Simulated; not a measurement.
# Band gap of Ge2H (hydrogen-terminated (001) film, symmetric dihydride, 8 layers) from density functionals to GW, part 2 of 2

Aim: the gap of Ge2H (hydrogen-terminated (001) film, symmetric dihydride, 8 layers) at several levels of theory on one structure, with the time that each takes.

Density functionals, hybrids and G0W0, plane waves, PAW. Known limits of the many-body steps: finite bands, screening cutoff and k mesh; no spin-orbit coupling in G0W0.

So far. Step 3 (PBEsol+SOC on the 6×6×1 mesh): Over mesh and listed points the gap is 0.941 eV, direct, at k = Γ. PBEsol+SOC against PBEsol: 0.941 − 1.014 = −0.073 eV, with the same mesh, set of files (read in its fully relativistic form for the spin-orbit run) and cutoff, and both edges at the same k points.

## (5) G0W0@PBEsol, 4×4×1 mesh, 1100 empty bands, screening to 75 eV, PAW set soft_1 files

G0W0 replaces the xc potential by a self-energy built once from the orbitals of the start. Levels are corrected in the window of bands that the input names, at points of the mesh.

This step: G0W0 on PBEsol, plane waves, PAW; PAW set soft_1.

The input, input.yaml:

```yaml
crystal:
  lattice:
    - [4.000810168, 0.0, 0.0]
    - [0.0, 4.000810168, 0.0]
    - [0.0, 0.0, 46.6]
  atoms:
    - { symbol: Ge, position: [0.0, 0.0, 0.3945543886] }
    - { symbol: Ge, position: [1.0, 0.5, 0.4242338144] }
    - { symbol: Ge, position: [0.5, 0.5, 0.454530241] }
    - { symbol: Ge, position: [0.5, 1.0, 0.4848297431] }
    - { symbol: Ge, position: [0.0, 0.0, 0.5151702569] }
    - { symbol: Ge, position: [1.0, 0.5, 0.545469759] }
    - { symbol: Ge, position: [0.5, 0.5, 0.5757661856] }
    - { symbol: Ge, position: [0.5, 1.0, 0.6054456114] }
    - { symbol: H, position: [0.3047525499, 1.0, 0.3744762731] }
    - { symbol: H, position: [0.6952474501, 1.0, 0.3744762731] }
    - { symbol: H, position: [0.1952474501, 1.0, 0.6255237269] }
    - { symbol: H, position: [0.8047525499, 0.0, 0.6255237269] }
  periodic: [true, true, false]
kpoints:
  mp_grid: { grid: [4, 4, 1] }
hamiltonian:
  xc: pbesol
  pseudopotentials: { kind: paw, paw: { folder: soft_1 }, xc_functional: pbe }
scf:
  occupations: { method: fixed }
  convergence: { dr2_threshold: 1.0e-10 }
gw:
  n_empty_bands: 1100
  ecut_chi: 75.0
  qp_bands: [v4, c4]
  qp_kpoints: band_edges
  screening: { model: contour_deformation }
```

Launch:

```
dft run input.yaml --threads 3 --pin off --max-ram 92160MiB --backend cuda --events-out ev --progress --plain --runs-dir out --devices 1 --max-vram 13GiB
```

Numbers of over 12 decimals in the logs are rounded to 6 here.

Output:

```text
GPUs: using 1 of 1 available (devices: 1).
[...]
GPU FFT provider: cuFFT
GPU libraries: cuBLAS 13.8.2, cuFFT 12.4.0, cuSOLVER 12.3.4
Crystal: 12 atoms, lattice volume = 745.902 Å³
Basis set: ecut = 420 eV, 14603 PW (Γ)
Bands: 70, of which v1, the nominal top of the filled ones, is band 58 counted from 1 (57 counted from 0)
Symmetry: 8 space group operations
[...]
k-points: 9 of 16
[...]
0    62     -2.7710    -7.5445    -3.7448   -11.5172  0.7279    -2.5382    -2.5431  root
[...]
8    59     -2.8600    -7.2094    -3.6111   -10.9665  0.7411    -2.7131    -2.7140  root
     8    60     -2.8600    -7.2094    -3.6111   -10.9665  0.7411    -2.7131    -2.7140  root
     8    61     -2.7214    -7.2837    -3.6824   -11.1240  0.7419    -2.5624    -2.5634  root
     8    62     -2.7214    -7.2837    -3.6824   -11.1240  0.7419    -2.5624    -2.5634  root
[key lines of the parts left out:]
SCF converged after 14 iterations
Free energy (F): -34088.996928 eV
Fermi energy:    -4.525564 eV
```

Elapsed: 97 s, on 1 × NVIDIA H100 80GB HBM3 (shared by 6 runs) with 3 threads of AMD EPYC 7R13 (Zen 3), shared host; peak memory 5.5 GiB.

Numbers from this step:

| Item | Value |
| --- | --- |
| bands summed | 1158 |
| plane waves in the screening matrix | 1053 |
| G0W0 gap over the corrected points | 1.609 eV |
| k of the valence top | 0, 0, 0 |
| k of the conduction bottom | 0, 0, 0 |
| starting gap on the mesh | 1.004 eV |
| Z at the valence top | 0.7321 |
| Z at the conduction bottom | 0.7403 |
| least direct G0W0 gap over the corrected points | 1.609 eV |

Over 6 of 9 irreducible mesh points the G0W0 gap is 1.609 eV, direct, at k = Γ. The PBEsol gap of this run on the mesh is 1.004 eV. Other states bound it: the two that bound the G0W0 gap lie 1.163 eV apart in PBEsol, so state for state the correction is 1.609 − 1.163 = +0.446 eV, while gap against gap it is 1.609 − 1.004 = +0.605 eV.

## (6) The ladder

Each gap is the least one over the points named; times are wall times on shared hosts, not benchmarks. A G0W0 time includes the run's own self-consistent start. Runs with listed points see these and the mesh alone, so an edge that moves elsewhere is missed. Rows marked * are further runs, not shown as steps, whose inputs differ from the G0W0 step on the same start in the columns given; solver thresholds can differ too.

```
       level   mesh       files, cutoff  bands summed, screening                          points  gap (eV)  valence top  conduction bottom  least direct gap (eV)     time
      PBEsol  6×6×1  soft_1 PAW, 420 eV                        -                   mesh and path     1.014            Γ                  Γ                  1.014     11 s
  PBEsol+SOC  6×6×1  soft_1 PAW, 420 eV                        -          mesh and listed points     0.941            Γ                  Γ                  0.941     19 s
       HSE06  6×6×1  soft_1 PAW, 420 eV                        -          mesh and listed points     1.764            Γ                  Γ                  1.764  2.4 min
G0W0@PBEsol*  4×4×1  soft_1 PAW, 420 eV               502, 41 eV  6 of 9 irreducible mesh points     1.440            Γ                  Γ                  1.440     48 s
 G0W0@PBEsol  4×4×1  soft_1 PAW, 420 eV              1158, 75 eV  6 of 9 irreducible mesh points     1.609            Γ                  Γ                  1.609     97 s
```

## (7) Summary of results

```
PBEsol, over mesh and path                                           : 1.014 eV
PBEsol+SOC, over mesh and listed points                              : 0.941 eV
HSE06, over mesh and listed points                                   : 1.764 eV
G0W0@PBEsol (1158 bands, 4×4×1), over 6 of 9 irreducible mesh points : 1.609 eV
known limits                                                         : finite bands, screening cutoff and k mesh; no spin-orbit coupling in G0W0
```

What this shows: The rows run from 0.941 eV (PBEsol+SOC) to 1.764 eV (HSE06). They differ in mesh, bands and screening cutoff of G0W0 and the points over which the gap was sought as well as in level, so only pairs that share these are like for like. PBEsol+SOC against PBEsol: 0.941 − 1.014 = −0.073 eV, with the same mesh, set of files (read in its fully relativistic form for the spin-orbit run) and cutoff, and both edges at the same k points. The spin-orbit run sees mesh and listed points alone, so its gap is an upper bound: the coupling can move an edge off these points, and the change over the zone, its sign included where it is small, is not known. HSE06 against PBEsol: 1.764 − 1.014 = +0.750 eV, with the same mesh, files and cutoff, and both edges at the same k points. G0W0@PBEsol (1158 bands, 4×4×1) moves the gap of its own start on the mesh by 1.609 − 1.004 = +0.605 eV, with other states at the edges (they lie 1.163 eV apart at the start). Both edges that PBEsol shows over mesh and path lie at k points where levels were corrected. Levels at other points were not corrected, so a lower G0W0 gap elsewhere in the zone is not ruled out. What spin-orbit coupling does to the G0W0 levels was not computed, so no sum with the G0W0 gap is formed. For G0W0@PBEsol: from 502 bands and 41 eV to 1158 bands and 75 eV the gap moves by 1.609 − 1.440 = +0.169 eV; bands and screening cutoff rise together, so their parts are not told apart. The states that bound the gap change along the series, so no limit is drawn and it is not known. The G0W0 runs are scalar-relativistic. No pair of G0W0 runs that differ in the mesh alone is shown (4×4×1 is a supercell whose nearest images lie 16 Å apart), so the error from the mesh is not known here. G0W0 is shown with one set of atomic data (soft_1 PAW), so the error from the files is not known here.

[Paths, hosts, dates, memory and timing lines, banners, echoed tables and standing remarks are left out of the program output.]

[Logs are printed without paths, hosts, clocks, repeated set-up lines and the standing remarks that a program may print on its own settings, such as how far it seeks lower states.]

[Runs of the session that timed out or met a known fault of the program may be left out.]

[Cells called generated may have been cut or substituted from an entry of the Crystallography Open Database or the Materials Project.]

[Hosts, paths, dates, database ids (printed as entryN), source tags and the programs' standing remarks are cut or masked in the printed files.]
